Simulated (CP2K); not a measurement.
Two runs for the B K edge of borohydride. Run A: CP2K XAS_TDP, all-electron GAPW, PBEh(45%), aug-cc-pVTZ, TDA, no relativity. Run B differs in one setting.

First lines with a strength over 0.0015. A:

```tsv
atom	energy (eV)	states	strength, one atom
B1 (bonded to 4 H)	184.79	3	0.0072
	185.54	1	0.0041
	185.57	1	0.0042
	185.60	1	0.0042
	188.09	1	0.0087
```

B:

```tsv
atom	energy (eV)	states	strength, one atom
B1 (bonded to 4 H)	179.30	3	0.0038
	180.07	1	0.0023
	180.10	1	0.0024
	180.12	1	0.0024
	182.95	2	0.0062
```

Question: Which was it: GW2X switched on, scalar relativity switched on, the basis, the functional?

The functional (functional from PBEh(45%) to PBE0; the lines alone don't name the new value). A functional moves all lines by electronvolts and changes their spacings and strengths. Against PBEh(45%) in aug-cc-pVTZ, the leading line moves by -5.49 eV, to 179.30 eV; the strength of B1's goes from 0.0072 to 0.0038.

Measured cost of the runs behind these results (CP2K, core-level spectrum, BH4, 5 atoms, charge -1, basis aug-cc-pVTZ), all on 2 threads of Arm Neoverse V2, shared host:

| level | wall time |
| --- | --- |
| PBEh(45%), all-electron | 20 s |
| PBE0, all-electron | 19 s |

[Banner, clock and machine lines of the logs are left out without a mark of their own.]

[Logs are printed without paths, hosts, clocks, repeated set-up lines and the standing remarks that a program may print on its own settings, such as how far it seeks lower states.]

[Hosts, paths, dates, database ids (printed as entryN), source tags and the programs' standing remarks are cut or masked in the printed files.]
